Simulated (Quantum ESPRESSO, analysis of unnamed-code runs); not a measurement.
# N_C in C (Fd-3m): configuration coordinates (+1/0) (Quantum ESPRESSO)

How strongly does a change of charge (+1/0) at N_C couple to the lattice of C (Fd-3m)? Model: a cell of 64 host atoms with 1 C taken out and 1 N put in.

Main program and level: Quantum ESPRESSO 7.5; Quantum ESPRESSO plane-wave DFT, LDA-PW92, PseudoDojo 0.4.1 SR LDA standard potentials; two charge states of a defect supercell and the line between their minima.

## Step 1: The starting structure

The cell holds 64 atoms: 63 C and 1 N. Cell: a = 7.074 Å, b = 7.074 Å, c = 7.074 Å, α = 90.0°, β = 90.0°, γ = 90.0°. It derives from C. Nearest the centre at fractional (0.500, 0.500, 0.500): N57 at 0.01 Å, C61 at 1.53 Å, C16 at 1.54 Å, C23 at 1.55 Å, C38 at 1.55 Å, C58 at 2.49 Å, C12 at 2.50 Å, C60 at 2.50 Å. The cell carries charge +1.

The host's cell was relaxed beforehand at this level; the supercell's shortest repeat is 7.1 Å, and it is sampled at the zone centre.

## Step 2: Relaxation at charge +1

Each charge is relaxed from slightly displaced atoms, without symmetry and at a held total moment; a net charge is offset by a uniform background.

File pw.in:

```
&CONTROL
  calculation = 'relax'
  prefix = 'pwscf'
  outdir = './tmp'
  pseudo_dir = './pseudo'
  tprnfor = .true.
  disk_io = 'low'
  nstep = 90
  forc_conv_thr = 0.00047
  etot_conv_thr = 0.0001
/
&SYSTEM
  ibrav = 0
  nat = 64
  ntyp = 2
  ecutwfc = 84
  nbnd = 136
  occupations = 'smearing'
  smearing = 'fd'
  degauss = 0.00073499
  tot_charge = 1
  nosym = .true.
/
&ELECTRONS
  conv_thr = 6d-08
  electron_maxstep = 100
  mixing_beta = 0.5
/
&IONS
  ion_dynamics = 'bfgs'
/
ATOMIC_SPECIES
C     12.0110 C.upf
N     14.0070 N.upf
CELL_PARAMETERS angstrom
   7.0740211746    0.0000000000    0.0000000000
   0.0000000000    7.0740211746    0.0000000000
   0.0000000000    0.0000000000    7.0740211746
ATOMIC_POSITIONS crystal
C      0.0000026085    0.0006334704   -0.0005812914
C     -0.0018884418    0.2490359003    0.2478972782
C      0.2501275306    0.0028418389    0.2489563082
C      0.2486843235    0.2510386781    0.0007567556
C      0.1252235240    0.1230270033    0.1249379734
C      0.1264743450    0.3721496808    0.3740296557
C      0.3709685813    0.1222656194    0.3710947211
C      0.3745015046    0.3723124625    0.1255751984
C      0.0003323804   -0.0003963749    0.4946633754
C     -0.0011422631    0.2498971569    0.7502402643
C      0.2467554470   -0.0010130446    0.7479251142
C      0.2482849134    0.2522495663    0.4982876754
C      0.1249310398    0.1268752910    0.6237625134
C      0.1247631433    0.3752342320    0.8751352451
C      0.3724023491    0.1251614504    0.8778812963
C      0.3717193807    0.3768222649    0.6252530824
C     -0.0013601961    0.5042417527    0.0016163219
C     -0.0025430138    0.7501580068    0.2512228326
C      0.2495996998    0.5014480666    0.2498589544
C      0.2514148549    0.7530502932   -0.0014326977
C      0.1254307422    0.6240175865    0.1252698644
C      0.1224826315    0.8737716288    0.3745839793
C      0.3769057701    0.6274283685    0.3721935457
C      0.3733150127    0.8763717165    0.1207752039
C     -0.0009821215    0.4997937094    0.5026654182
C      0.0014618360    0.7493061653    0.7492184589
C      0.2494694770    0.5032305446    0.7490924011
C      0.2493560656    0.7507476421    0.4997439142
C      0.1245816717    0.6226376934    0.6249755695
C      0.1240594150    0.8774726978    0.8763848315
C      0.3749488050    0.6264172583    0.8742793288
C      0.3772309652    0.8749885506    0.6262370242
C      0.4972627452    0.0007351124   -0.0035797266
C      0.4956842179    0.2493543767    0.2480917623
C      0.7503478632    0.0047598599    0.2482363853
C      0.7486769684    0.2504355457    0.0010454025
C      0.6246259425    0.1245633382    0.1264895268
C      0.6261024302    0.3728081579    0.3748321012
C      0.8750748235    0.1227640342    0.3755509718
C      0.8731807593    0.3770612040    0.1254087051
C      0.5001893686   -0.0012532370    0.4997484956
C      0.4957639094    0.2476009243    0.7507693781
C      0.7454865126    0.0017951781    0.7462975164
C      0.7516046146    0.2482071787    0.5016517997
C      0.6252776735    0.1217412419    0.6276487384
C      0.6280570459    0.3748604650    0.8744191784
C      0.8746610125    0.1229322532    0.8773294815
C      0.8738488331    0.3748914541    0.6233178668
C      0.4986724529    0.4972906672    0.0026655334
C      0.4996732674    0.7520481737    0.2500282539
C      0.7485275627    0.4993072852    0.2488120666
C      0.7500168768    0.7492042712   -0.0006359644
C      0.6220768224    0.6232891359    0.1285073210
C      0.6235766938    0.8727648630    0.3757152785
C      0.8779840288    0.6219168364    0.3745578430
C      0.8736597738    0.8712658732    0.1265583641
N      0.4999502887    0.5001514878    0.4984047726
C      0.5009643401    0.7488564552    0.7496969831
C      0.7476500054    0.4974213335    0.7528319081
C      0.7489247176    0.7506184892    0.4999283496
C      0.6240645804    0.6239229019    0.6263360490
C      0.6243599095    0.8746788736    0.8750471194
C      0.8774947091    0.6264429791    0.8758112789
C      0.8738049837    0.8720696256    0.6270134162
K_POINTS gamma
```

Command:

```sh
> OMP_NUM_THREADS=1 mpirun -n 4 pw.x -in pw.in > pw.out
```

The program printed:

```text
[shortened: banners, details of potentials and solvers, and blank lines are left out]
     gamma-point specific algorithms are used
     bravais-lattice index     =            0
     lattice parameter (alat)  =      13.3680  a.u.
     unit-cell volume          =    2388.8873 (a.u.)^3
     number of atoms/cell      =           64
     number of atomic types    =            2
     number of electrons       =       256.00
     number of Kohn-Sham states=          136
     kinetic-energy cutoff     =      84.0000  Ry
     charge density cutoff     =     336.0000  Ry
     scf convergence threshold =      6.0E-08
     mixing beta               =       0.5000
     number of iterations used =            8  plain     mixing
     energy convergence thresh.=      1.0E-04
     force convergence thresh. =      4.7E-04
     Exchange-correlation= SLA  PW   NOGX NOGC
                           (   1   4   0   0   0   0   0)
     nstep                     =           90
     crystal axes: (cart. coord. in units of alat)
               a(1) = (   1.000000   0.000000   0.000000 )
               a(2) = (   0.000000   1.000000   0.000000 )
               a(3) = (   0.000000   0.000000   1.000000 )
     PseudoPot. # 1 for C  read from file:
     C.upf
     Pseudo is Norm-conserving + core correction, Zval =  4.0
     PseudoPot. # 2 for N  read from file:
     N.upf
     Pseudo is Norm-conserving + core correction, Zval =  5.0
     atomic species   valence    mass     pseudopotential
     C                 4.00    12.01100     C ( 1.00)
     N                 5.00    14.00700     N ( 1.00)
     No symmetry found
     site n.     atom                  positions (alat units)
         1        C      tau(   1) = (   0.0000026   0.0006335  -0.0005813  )
         2        C      tau(   2) = (  -0.0018884   0.2490359   0.2478973  )
         3        C      tau(   3) = (   0.2501275   0.0028418   0.2489563  )
         4        C      tau(   4) = (   0.2486843   0.2510387   0.0007568  )
[...]
number of k points=     1  Fermi-Dirac smearing, width (Ry)=  0.0007
                       cart. coord. in units 2pi/alat
        k(    1) = (   0.0000000   0.0000000   0.0000000), wk =   2.0000000
     Dense  grid:   124025 G-vectors     FFT dimensions: (  80,  80,  80)
     starting charge     256.9976, renormalised to     256.0000
     Self-consistent Calculation
     iteration #  1     ecut=    84.00 Ry     beta= 0.50
     total energy              =    -781.25004646 Ry
     estimated scf accuracy    <       4.32858017 Ry
     iteration #  2     ecut=    84.00 Ry     beta= 0.50
     total energy              =    -781.16828237 Ry
     estimated scf accuracy    <       0.69943843 Ry
     iteration #  3     ecut=    84.00 Ry     beta= 0.50
     total energy              =    -781.27424325 Ry
     estimated scf accuracy    <       0.04857082 Ry
[...]
c_bands:  1 eigenvalues not converged
[...]
c_bands:  1 eigenvalues not converged
[...]
estimated scf accuracy    <       0.00000876 Ry
     iteration #  8     ecut=    84.00 Ry     beta= 0.50
     total energy              =    -781.28773884 Ry
     estimated scf accuracy    <       0.00000056 Ry
     iteration #  9     ecut=    84.00 Ry     beta= 0.50
     total energy              =    -781.28773914 Ry
     estimated scf accuracy    <       0.00000021 Ry
     iteration # 10     ecut=    84.00 Ry     beta= 0.50
     End of self-consistent calculation
          k = 0.0000 0.0000 0.0000 ( 15552 PWs)   bands (ev):
    -8.6947  -7.1892  -5.8119  -5.7762  -5.7428  -5.6937  -5.6529  -4.5848
    -3.6849  -3.6560  -3.6220  -3.5336  -3.5078  -3.4838  -3.4712  -3.4534
    -3.4373  -3.3990  -3.3765  -2.2696  -2.0995  -2.0572  -2.0414  -0.4231
    -0.1752  -0.1518  -0.1194   0.3007   0.6429   0.6697   0.7137   0.8070
[...]
the Fermi energy is    15.0572 ev
!    total energy              =    -781.28773918 Ry
     estimated scf accuracy    <       0.00000001 Ry
     smearing contrib. (-TS)   =       0.00000000 Ry
     internal energy E=F+TS    =    -781.28773918 Ry
     The total energy is F=E-TS. E is the sum of the following terms:
     one-electron contribution =     267.26300341 Ry
     hartree contribution      =      62.78102031 Ry
     xc contribution           =    -279.54325447 Ry
     ewald contribution        =    -831.78850843 Ry
     convergence has been achieved in  10 iterations
     Forces acting on atoms (cartesian axes, Ry/au):
     atom    1 type  1   force =    -0.00966216   -0.03352019    0.02029136
     atom    2 type  1   force =     0.02019902    0.00840972    0.02185530
     atom    3 type  1   force =    -0.03206131   -0.06293516   -0.01472777
     atom    4 type  1   force =    -0.00478744   -0.01663757    0.00036881
[...]
Total force =     0.387858     Total SCF correction =     0.000284
     BFGS Geometry Optimization
     Energy error            =      1.5E-01 Ry
     Gradient error          =      8.3E-02 Ry/Bohr
     number of scf cycles    =   1
     number of bfgs steps    =   0
     energy             new  =    -781.2877391827 Ry
     new trust radius        =       0.1154005885 bohr
[...]
the Fermi energy is    15.1359 ev
!    total energy              =    -781.34652227 Ry
[...]
convergence has been achieved in   6 iterations
     Forces acting on atoms (cartesian axes, Ry/au):
[...]
Total force =     0.021313     Total SCF correction =     0.000109
[...]
number of scf cycles    =   4
     number of bfgs steps    =   3
     energy             old  =    -781.3456882672 Ry
     energy             new  =    -781.3465222700 Ry
     CASE: energy            _new < energy            _old
     new trust radius        =       0.0080981792 bohr
[...]
ATOMIC_POSITIONS (crystal)
[...]
Self-consistent Calculation
[...]
k = 0.0000 0.0000 0.0000 ( 15552 PWs)   bands (ev):
[...]
the Fermi energy is    15.1351 ev
!    total energy              =    -781.34692700 Ry
[...]
convergence has been achieved in   6 iterations
     Forces acting on atoms (cartesian axes, Ry/au):
[...]
Total force =     0.011018     Total SCF correction =     0.000079
[...]
number of scf cycles    =   5
     number of bfgs steps    =   4
     energy             old  =    -781.3465222700 Ry
     energy             new  =    -781.3469270040 Ry
     CASE: energy            _new < energy            _old
     new trust radius        =       0.0058587801 bohr
[...]
ATOMIC_POSITIONS (crystal)
[...]
Self-consistent Calculation
[...]
k = 0.0000 0.0000 0.0000 ( 15552 PWs)   bands (ev):
[...]
the Fermi energy is    15.1341 ev
!    total energy              =    -781.34704766 Ry
[...]
convergence has been achieved in   6 iterations
     Forces acting on atoms (cartesian axes, Ry/au):
[...]
Total force =     0.004737     Total SCF correction =     0.000078
[...]
number of scf cycles    =   6
     number of bfgs steps    =   5
     energy             old  =    -781.3469270040 Ry
     energy             new  =    -781.3470476576 Ry
     CASE: energy            _new < energy            _old
     new trust radius        =       0.0023023923 bohr
[...]
ATOMIC_POSITIONS (crystal)
[...]
Self-consistent Calculation
[...]
k = 0.0000 0.0000 0.0000 ( 15552 PWs)   bands (ev):
[...]
the Fermi energy is    15.1343 ev
!    total energy              =    -781.34706616 Ry
[...]
convergence has been achieved in   6 iterations
     Forces acting on atoms (cartesian axes, Ry/au):
[...]
Total force =     0.002381     Total SCF correction =     0.000018
[...]
number of scf cycles    =   7
     number of bfgs steps    =   6
     energy             old  =    -781.3470476576 Ry
     energy             new  =    -781.3470661571 Ry
     CASE: energy            _new < energy            _old
     new trust radius        =       0.0011921204 bohr
[...]
ATOMIC_POSITIONS (crystal)
[...]
Self-consistent Calculation
     iteration #  1     ecut=    84.00 Ry     beta= 0.50
     total energy              =    -781.34707056 Ry
     estimated scf accuracy    <       0.00000199 Ry
     iteration #  2     ecut=    84.00 Ry     beta= 0.50
     total energy              =    -781.34707081 Ry
     estimated scf accuracy    <       0.00000024 Ry
     iteration #  3     ecut=    84.00 Ry     beta= 0.50
     total energy              =    -781.34707085 Ry
     estimated scf accuracy    <       0.00000004 Ry
     iteration #  4     ecut=    84.00 Ry     beta= 0.50
     total energy              =    -781.34707085 Ry
     estimated scf accuracy    <          4.6E-09 Ry
     iteration #  5     ecut=    84.00 Ry     beta= 0.50
     total energy              =    -781.34707085 Ry
     estimated scf accuracy    <          6.5E-10 Ry
     iteration #  6     ecut=    84.00 Ry     beta= 0.50
     End of self-consistent calculation
          k = 0.0000 0.0000 0.0000 ( 15552 PWs)   bands (ev):
    -8.7001  -7.1687  -5.7735  -5.7733  -5.7731  -5.6552  -5.6550  -4.5804
    -3.6498  -3.6498  -3.6495  -3.5001  -3.5000  -3.4998  -3.4373  -3.4371
    -3.4370  -3.4030  -3.4028  -2.2299  -2.0634  -2.0634  -2.0633  -0.4192
    -0.1351  -0.1351  -0.1350   0.2736   0.6881   0.6882   0.6883   0.8044
[...]
the Fermi energy is    15.1343 ev
!    total energy              =    -781.34707085 Ry
     estimated scf accuracy    <          9.7E-11 Ry
     smearing contrib. (-TS)   =       0.00000000 Ry
     internal energy E=F+TS    =    -781.34707085 Ry
     The total energy is F=E-TS. E is the sum of the following terms:
     one-electron contribution =     267.46156641 Ry
     hartree contribution      =      62.68874210 Ry
     xc contribution           =    -279.52694134 Ry
     ewald contribution        =    -831.97043803 Ry
     convergence has been achieved in   6 iterations
     Forces acting on atoms (cartesian axes, Ry/au):
     atom    1 type  1   force =    -0.00004491   -0.00012519   -0.00003119
     atom    2 type  1   force =     0.00002547    0.00002984   -0.00003299
     atom    3 type  1   force =    -0.00003332   -0.00008161    0.00007060
     atom    4 type  1   force =    -0.00008962   -0.00001639    0.00004596
[...]
Total force =     0.000874     Total SCF correction =     0.000013
     Energy error            =      4.7E-06 Ry
     Gradient error          =      2.1E-04 Ry/Bohr
     bfgs converged in   8 scf cycles and   7 bfgs steps
     (criteria: energy <  1.0E-04 Ry, force <  4.7E-04 Ry/Bohr)
     End of BFGS Geometry Optimization
     Final energy             =    -781.3470708547 Ry
Begin final coordinates
ATOMIC_POSITIONS (crystal)
C               -0.0007020961       -0.0001716555       -0.0001365795
C               -0.0007589391        0.2497198373        0.2497791815
C                0.2492134998       -0.0002200642        0.2497675360
C                0.2492226802        0.2497314063       -0.0001917285
[...]
End final coordinates
   JOB DONE.
```

Elapsed: 91 s, on 4 MPI ranks of Arm Neoverse V1, shared host; peak memory 0.55 GiB.

Step by step:

```
step  energy less that of the first step (eV)
   0                                   0.0000
   1                                  -0.6379
   2                                  -0.7884
   3                                  -0.7998
   4                                  -0.8053
   5                                  -0.8069
   6                                  -0.8072
   7                                  -0.8072
```

The atoms that moved most (Å):

```
atom      dx      dy      dz  length
 C43   0.027  -0.014   0.026   0.040
  C7   0.023   0.016   0.026   0.039
 C42   0.032   0.018  -0.008   0.038
  C9  -0.007   0.002   0.037   0.038
 C35  -0.007  -0.035   0.011   0.037
 C17   0.005  -0.032  -0.013   0.034
 C53   0.016   0.011  -0.028   0.034
 C24   0.004  -0.012   0.030   0.033
```

Levels next to the filling edge at the end (bands from 1, the run's own zero):

```
spin  band  energy (eV)  filled by count
both   124       10.849              yes
both   125       10.849              yes
both   126       13.584              yes
both   127       13.584              yes
both   128       13.585              yes
both   129       17.161               no
both   130       17.851               no
both   131       17.852               no
both   132       17.852               no
both   133       18.148               no
```

From the first step to the last the energy fell by 0.807 eV, and the largest move was 0.040 Å (C43).

[end of part 1 of 2]

[Logs are printed without paths, hosts, clocks, repeated set-up lines and the standing remarks that a program may print on its own settings, such as how far it seeks lower states.]

[Hosts, paths, dates, database ids (printed as entryN), source tags and the programs' standing remarks are cut or masked in the printed files.]
